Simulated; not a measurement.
## Doped leads and a thin layer: CaO/NaF

Aim: the conductance of CaO/NaF at 300 K as the leads are doped. The lead is CaO rock salt(001) and the layer set into it NaF rock salt(001), on a common net of side 3.323 Å (-2.7 % and +0.0 % against typed lattice constants near PBE's). Layer spacings come from each crystal relaxed along the normal on that net, and the joins take the mean spacing. The first steps treat the bulk crystals alone. LDA has lattice constants of its own, so the true strain differs.

Program: an electronic-structure code. Level of theory: LDA DFT, plane waves, PAW files, in the first sound run; inputs show where later runs differ. Results are calculated unless marked as measured.

Most raw output is cut from this account.

## (1) The structure

It takes space group I4/mmm (No. 139, tetragonal). Conventional cell: a = 3.323 Å, b = 3.323 Å, c = 4.921 Å, α = 90.00°, β = 90.00°, γ = 90.00°. Nearest to O lie 6 Ca at 2.35 to 2.46 Å. Nearest to Ca lie 6 O at 2.35 to 2.46 Å. Farther neighbours and most contacts between anions are not listed.

## (2) Relaxing along the normal, strain -0.027, crystal CaO rock salt(001)

The crystal is held to the common net and relaxed along the normal.

input.yaml

```yaml
crystal:
  lattice:
    - [3.323, 0.0, 0.0]
    - [0.0, 3.323, 0.0]
    - [0.0, 0.0, 4.9213978326]
  atoms:
    - { symbol: O, position: [0.0, 0.0, 0.0] }
    - { symbol: Ca, position: [0.5, 0.5, 0.0] }
    - { symbol: O, position: [0.5, 0.5, 0.5] }
    - { symbol: Ca, position: [0.0, 0.0, 0.5] }
kpoints:
  mp_grid: { grid: [8, 8, 6] }
scf:
  occupations: { method: fixed }
  max_iter: 120
hamiltonian:
  xc: lda
output: {}
relax:
  f_tol: 0.01
  max_steps: 40
  cell: { fix: [a, b, angles] }
```

The run is started by

```sh
$ dft run input.yaml --threads 4 --pin off --max-ram 16384MiB --backend cpu --events-out ev --progress --plain --runs-dir out
```

Wall time 5.2 s (4 threads of Arm Neoverse V1, shared host); peak memory 0.35 GiB.

Relaxation path:

| step | energy less that of the first step (eV) | largest force component (eV/Å) | pressure (GPa) | volume (Å³) |
| --- | --- | --- | --- | --- |
| 1 | 0.0000 | 0.0000 | -4.27 | 54.34 |
| 2 | -0.0739 | 0.0000 | -0.05 | 52.27 |
| 3 | -0.0753 | 0.0000 | 0.51 | 52.05 |
| 4 | -0.0751 | 0.0000 | 0.38 | 52.10 |
| 5* | -0.0691 | 0.0000 | 0.19 | 52.10 |
| 6 | -0.0695 | 0.0000 | 0.35 | 52.03 |
| 7* | -0.0692 | 0.0000 | 0.35 | 52.03 |

Relaxation steps marked * repeat the geometry before them on a plane-wave basis chosen anew for their cell, so energy and pressure can jump there.

Forces are held to the 32 operations that the run works with; a distortion that breaks them can't arise in this run.

```
     cell as run  before  after  change
           a (Å)   3.323  3.323  +0.0 %
           b (Å)   3.323  3.323  +0.0 %
           c (Å)   4.921  4.712  -4.3 %
volume (Å³/atom)   13.59  13.01  -4.3 %
```

Final coordinates:

```xyz
4
Lattice="3.3230 0.0000 0.0000 0.0000 3.3230 0.0000 0.0000 0.0000 4.7120" Properties=species:S:1:pos:R:3 pbc="T T T"
O     0.0000    0.0000    0.0000
Ca    1.6615    1.6615    0.0000
O     1.6615    1.6615    2.3560
Ca    0.0000    0.0000    2.3560
```

Numbers from this step:

- free energy: -4663.2790 eV
- Fermi energy: 8.030 eV
- pressure: 0.3474 GPa

## (3) Band edges, strain -0.027, crystal CaO rock salt(001)

The band edges of this cell are searched, off the mesh as well.

input.yaml, as its differences from that of step 2:

```diff
@@ -4,3 +4,3 @@
     - [0.0, 3.323, 0.0]
-    - [0.0, 0.0, 4.9213978326]
+    - [0.0, 0.0, 4.7120478731]
   atoms:
@@ -12,2 +12,3 @@
   mp_grid: { grid: [8, 8, 6] }
+  band_path: { path: [VBM, CBM], npoints: 24 }
 scf:
@@ -17,6 +18,7 @@
   xc: lda
-output: {}
-relax:
-  f_tol: 0.01
-  max_steps: 40
-  cell: { fix: [a, b, angles] }
+output:
+  eigenvalues: true
+checkpoint:
+  write: CaO.run
+  compress: false
+  write_wavefunctions: false
```

Wall time 2 s (4 threads); peak memory 0.33 GiB.

Numbers from this step:

```yaml
gap_on_the_k_mesh: 3.443 eV
gap_on_path: 3.443 eV, by band count; negative where bands overlap
edge_places_on_path: 0, 1.337 1/A along the path
```

Electronic bands along the path, in eV, zero at the Fermi level (highest filled level under fixed occupations); v1 is the highest filled band, c1 the lowest empty one:

```csv
point,v4,v3,v2,v1,c1,c2,c3,c4
VBM,-0.35,-0.01,0.00,0.00,3.45,5.11,6.26,6.28
halfway,-1.08,-1.06,-0.32,-0.31,4.59,6.40,6.40,6.99
CBM,-0.37,-0.37,-0.36,-0.36,3.44,3.44,8.52,8.52
```

The searched edges give 3.44 eV, as on the mesh.

## (4) Relaxing along the normal, strain -0.0001, crystal NaF rock salt(001)

System of this step: NaF. The structure is cubic, space group Fm-3m (No. 225). Conventional cell: a = 4.700 Å, b = 4.700 Å, c = 4.700 Å, α = 90.00°, β = 90.00°, γ = 90.00°. F has 6 Na at 2.35 Å nearest. Nearest to Na lie 6 F at 2.35 Å. Farther neighbours and most contacts between anions are not listed.

input.yaml

```yaml
crystal:
  lattice:
    - [3.323, 0.0, 0.0]
    - [0.0, 3.323, 0.0]
    - [0.0, 0.0, 4.7003978326]
  atoms:
    - { symbol: F, position: [0.0, 0.0, 0.0] }
    - { symbol: Na, position: [0.5, 0.5, 0.0] }
    - { symbol: F, position: [0.5, 0.5, 0.5] }
    - { symbol: Na, position: [0.0, 0.0, 0.5] }
kpoints:
  mp_grid: { grid: [8, 8, 6] }
scf:
  occupations: { method: fixed }
  max_iter: 120
hamiltonian:
  xc: lda
output: {}
relax:
  f_tol: 0.01
  max_steps: 40
  cell: { fix: [a, b, angles] }
```

Run time: 4.4 s. Hardware: 4 threads; peak memory 0.34 GiB; 15 s of CPU time.

Relaxation path:

| step | energy less that of the first step (eV) | largest force component (eV/Å) | pressure (GPa) | volume (Å³) |
| --- | --- | --- | --- | --- |
| 1 | 0.0000 | 0.0000 | -5.82 | 51.90 |
| 2 | -0.0315 | 0.0000 | -5.12 | 51.03 |
| 3 | -0.0665 | 0.0000 | -2.27 | 48.50 |
| 4 | -0.0676 | 0.0000 | -3.12 | 49.13 |
| 5* | -0.0607 | 0.0000 | -3.40 | 49.13 |
| 6 | -0.0616 | 0.0000 | -3.21 | 48.98 |
| 7* | -0.0610 | 0.0000 | -3.22 | 48.98 |

Relaxation steps marked * repeat the geometry before them on a plane-wave basis chosen anew for their cell, so energy and pressure can jump there.

Forces are held to the 32 operations that the run works with; a distortion that breaks them can't arise in this run.

| cell as run | before | after | change |
| --- | --- | --- | --- |
| a (Å) | 3.323 | 3.323 | +0.0 % |
| b (Å) | 3.323 | 3.323 | +0.0 % |
| c (Å) | 4.700 | 4.436 | -5.6 % |
| volume (Å³/atom) | 12.98 | 12.25 | -5.6 % |

Final coordinates:

```xyz
4
Lattice="3.3230 0.0000 0.0000 0.0000 3.3230 0.0000 0.0000 0.0000 4.4357" Properties=species:S:1:pos:R:3 pbc="T T T"
F     0.0000    0.0000    0.0000
Na    1.6615    1.6615    0.0000
F     1.6615    1.6615    2.2178
Na    0.0000    0.0000    2.2178
```

Numbers from this step:

* free energy: -4526.1170 eV
* Fermi energy: 0.6916 eV
* pressure: -3.220 GPa

## (5) The bulk crystal and its band edges, strain -0.0001, crystal NaF rock salt(001)

The band edges of the next crystal.

input.yaml, as its differences from that of step 4:

```diff
@@ -4,3 +4,3 @@
     - [0.0, 3.323, 0.0]
-    - [0.0, 0.0, 4.7003978326]
+    - [0.0, 0.0, 4.435668109]
   atoms:
@@ -12,2 +12,3 @@
   mp_grid: { grid: [8, 8, 6] }
+  band_path: { path: [VBM, CBM], npoints: 24 }
 scf:
@@ -17,6 +18,7 @@
   xc: lda
-output: {}
-relax:
-  f_tol: 0.01
-  max_steps: 40
-  cell: { fix: [a, b, angles] }
+output:
+  eigenvalues: true
+checkpoint:
+  write: NaF.run
+  compress: false
+  write_wavefunctions: false
```

Elapsed: 1.5 s, on 4 threads; peak memory 0.32 GiB; 5 s of CPU time.

This step gave:

* gap on the k-mesh: 6.053 eV
* gap on path: 6.053 eV, by band count; negative where bands overlap
* edge places on path: 0, 0 1/A along the path

Levels at VBM (eV): -1.27, -0.49, -0.49, 0.00, 0.00, 0.00, 6.05.

The searched edges give 6.05 eV, as on the mesh.

## (6) Conductance between doped leads, carrier density 2e20 electrons a cm³

This step: LDA DFT, plane waves, PAW files; ballistic transmission by layer matching, the first crystal as both leads.

System of this step: CaO (10) / NaF (2). The cell holds 24 atoms: 10 O, 10 Ca, 2 F and 2 Na. Cell: a = 3.323 Å, b = 3.323 Å, c = 27.996 Å, α = 90.0°, β = 90.0°, γ = 90.0°. Regions: 0: CaO, 20 atoms (10 O and 10 Ca); 1: NaF, 4 atoms (2 F and 2 Na). The structure's axis is c. The cell carries charge −0.06183.

A background charge fills the lead's band edge, with occupations at 300 K and a denser mesh for the small Fermi surface.

input.yaml

```yaml
crystal:
  lattice:
    - [3.323, 0.0, 0.0]
    - [0.0, 3.323, 0.0]
    - [0.0, 0.0, 27.9959074745]
  atoms:
    - { symbol: O, position: [0.0, 0.0, 0.0] }
    - { symbol: Ca, position: [0.5, 0.5, 0.0] }
    - { symbol: O, position: [0.5, 0.5, 0.0841560124] }
    - { symbol: Ca, position: [0.0, 0.0, 0.0841560124] }
    - { symbol: O, position: [0.0, 0.0, 0.1683120248] }
    - { symbol: Ca, position: [0.5, 0.5, 0.1683120248] }
    - { symbol: O, position: [0.5, 0.5, 0.2524680372] }
    - { symbol: Ca, position: [0.0, 0.0, 0.2524680372] }
    - { symbol: O, position: [0.0, 0.0, 0.3366240496] }
    - { symbol: Ca, position: [0.5, 0.5, 0.3366240496] }
    - { symbol: O, position: [0.5, 0.5, 0.420780062] }
    - { symbol: Ca, position: [0.0, 0.0, 0.420780062] }
    - { symbol: O, position: [0.0, 0.0, 0.5049360744] }
    - { symbol: Ca, position: [0.5, 0.5, 0.5049360744] }
    - { symbol: O, position: [0.5, 0.5, 0.5890920868] }
    - { symbol: Ca, position: [0.0, 0.0, 0.5890920868] }
    - { symbol: O, position: [0.0, 0.0, 0.6732480992] }
    - { symbol: Ca, position: [0.5, 0.5, 0.6732480992] }
    - { symbol: O, position: [0.5, 0.5, 0.7574041116] }
    - { symbol: Ca, position: [0.0, 0.0, 0.7574041116] }
    - { symbol: F, position: [0.0, 0.0, 0.8390920868] }
    - { symbol: Na, position: [0.5, 0.5, 0.8390920868] }
    - { symbol: F, position: [0.5, 0.5, 0.9183120248] }
    - { symbol: Na, position: [0.0, 0.0, 0.9183120248] }
total_charge: -0.06183
kpoints:
  mp_grid: { grid: [14, 14, 3] }
scf:
  occupations: { method: fermi_dirac, width: 0.02585 }
  max_iter: 120
hamiltonian:
  xc: lda
output:
  eigenvalues: true
  transmission: { leads: [[8, 10]], kmesh: [28, 28] }
  write_potential: true
  write_density: true
  volumetric_format: npy
```

The job ended after 12 min (4 threads; peak memory 7.1 GiB; 40 min of CPU time).

Numbers from this step:

```yaml
free_energy: -27841.6513 eV
fermi_energy: 11.05 eV
transmission_at_the_fermi_level_a_spin_zone_mean: 1.21e-5
channels_of_the_lower_lead: 0.05995
potential_step_in_the_lower_lead: 18.2 meV
ballistic_conductance_of_the_lower_lead: 3.53e13 S/m²
junction_conductance: 1.28e10 S/m²
error_estimates_by_source_in_the_log_s_order: 1.7, 0, 37, 66.5, 29.5 %
resistance_area_product_beyond_the_leads: 77.90 Ω um²
```

One spin. The transmission, zone mean by energy, zero at the Fermi level of the second SCF:

| energy (eV) | transmission, zone mean |
| --- | --- |
| -0.517 | 0 |
| -0.491 | 0 |
| -0.465 | 0 |
| -0.439 | 0 |
| -0.414 | 0 |
| -0.388 | 0 |
| -0.362 | 0 |
| -0.310 | 0 |
| -0.284 | 0 |
| -0.259 | 0 |
| -0.233 | 0 |
| -0.207 | 0 |
| -0.181 | 0 |
| -0.155 | 0 |
| -0.129 | 0 |
| -0.103 | 1.6e-6 |
| -0.078 | 2.0e-6 |
| -0.052 | 5.7e-6 |
| -0.026 | 7.4e-6 |
| 0.000 | 1.2e-5 |
| 0.026 | 1.6e-5 |
| 0.052 | 1.8e-5 |
| 0.078 | 2.2e-5 |
| 0.103 | 3.4e-5 |
| 0.129 | 3.5e-5 |
| 0.155 | 3.6e-5 |
| 0.181 | 3.8e-5 |
| 0.207 | 4.1e-5 |
| 0.233 | 4.7e-5 |
| 0.259 | 6.3e-4 |
| 0.284 | 5.7e-5 |
| 0.310 | 6.6e-5 |
| 0.362 | 6.5e-5 |
| 0.388 | 6.8e-5 |
| 0.414 | 1.2e-4 |
| 0.439 | 7.8e-5 |
| 0.465 | 8.1e-5 |
| 0.491 | 8.4e-5 |
| 0.517 | 2.1e-4 |

One spin. Table of open channels, zone mean by energy, zero at the Fermi level of the second SCF:

```csv
energy (eV),"open channels, zone mean"
-0.517,0
-0.491,0
-0.439,0
-0.414,0
-0.362,0
-0.336,0
-0.310,0
-0.259,0
-0.233,0
-0.207,0
-0.155,0
-0.129,0
-0.078,0.0191
-0.052,0.0242
-0.026,0.0395
0.000,0.0599
0.026,0.0599
0.052,0.0599
0.078,0.0855
0.129,0.121
0.155,0.121
0.207,0.131
0.233,0.162
0.259,0.177
0.310,0.203
0.336,0.203
0.362,0.213
0.414,0.254
0.439,0.274
0.491,0.274
0.517,0.284
```

Transmission over k1 and k2. At -0.0000 eV from the Fermi level.

Ten even steps from '_' (0.00 × 1e-4) to '@' (8.30 × 1e-4), each cell a mean:
```
##++::______________________________________________::++
__..__________________________________________________..
________________________________________________________
________________________________________________________
________________________________________________________
________________________________________________________
________________________________________________________
________________________________________________________
________________________________________________________
__________________________..__..________________________
__________________________..__..________________________
__________________________..__..________________________
________________________________________________________
________________________________________________________
________________________________________________________
________________________________________________________
________________________________________________________
________________________________________________________
________________________________________________________
________________________________________________________
++++::______________________________________________::++
@@%%..______________________________________________..%%
```
Columns: k1 (b1) from -0.5 to 0.464; rows upwards: k2 (b2) from -0.5 to 0.464.

Open channels of the lower lead over k1 and k2. At -0.0000 eV from the Fermi level.

Ten even steps from '_' (0.00) to '@' (2.00), each cell a mean:
```
@@%%++______________________________________________++%%
++::::______________________________________________::::
________________________________________________________
________________________________________________________
________________________________________________________
________________________________________________________
________________________________________________________
________________________________________________________
________________________________________________________
__________________________::::::________________________
__________________________++++++________________________
__________________________------________________________
________________________________________________________
________________________________________________________
________________________________________________________
________________________________________________________
________________________________________________________
________________________________________________________
________________________________________________________
--....______________________________________________....
@@##==______________________________________________==##
@@@@%%______________________________________________%%@@
```
Columns: k1 (b1) from -0.5 to 0.464; rows upwards: k2 (b2) from -0.5 to 0.464.

G = 1.3e10 S/m² (1/G = 77.9 Ω µm²). The largest error estimate is 66 %, from the leads' potential steps. In the worse lead the potential repeats within 18 meV, which the program lets pass, though it still puts 66 % of error on the junction's conductance through them.

(Continued in part 2 of 2.)

[Logs are printed without paths, hosts, clocks, repeated set-up lines and the standing remarks that a program may print on its own settings, such as how far it seeks lower states.]

[Hosts, paths, dates, database ids (printed as entryN), source tags and the programs' standing remarks are cut or masked in the printed files.]
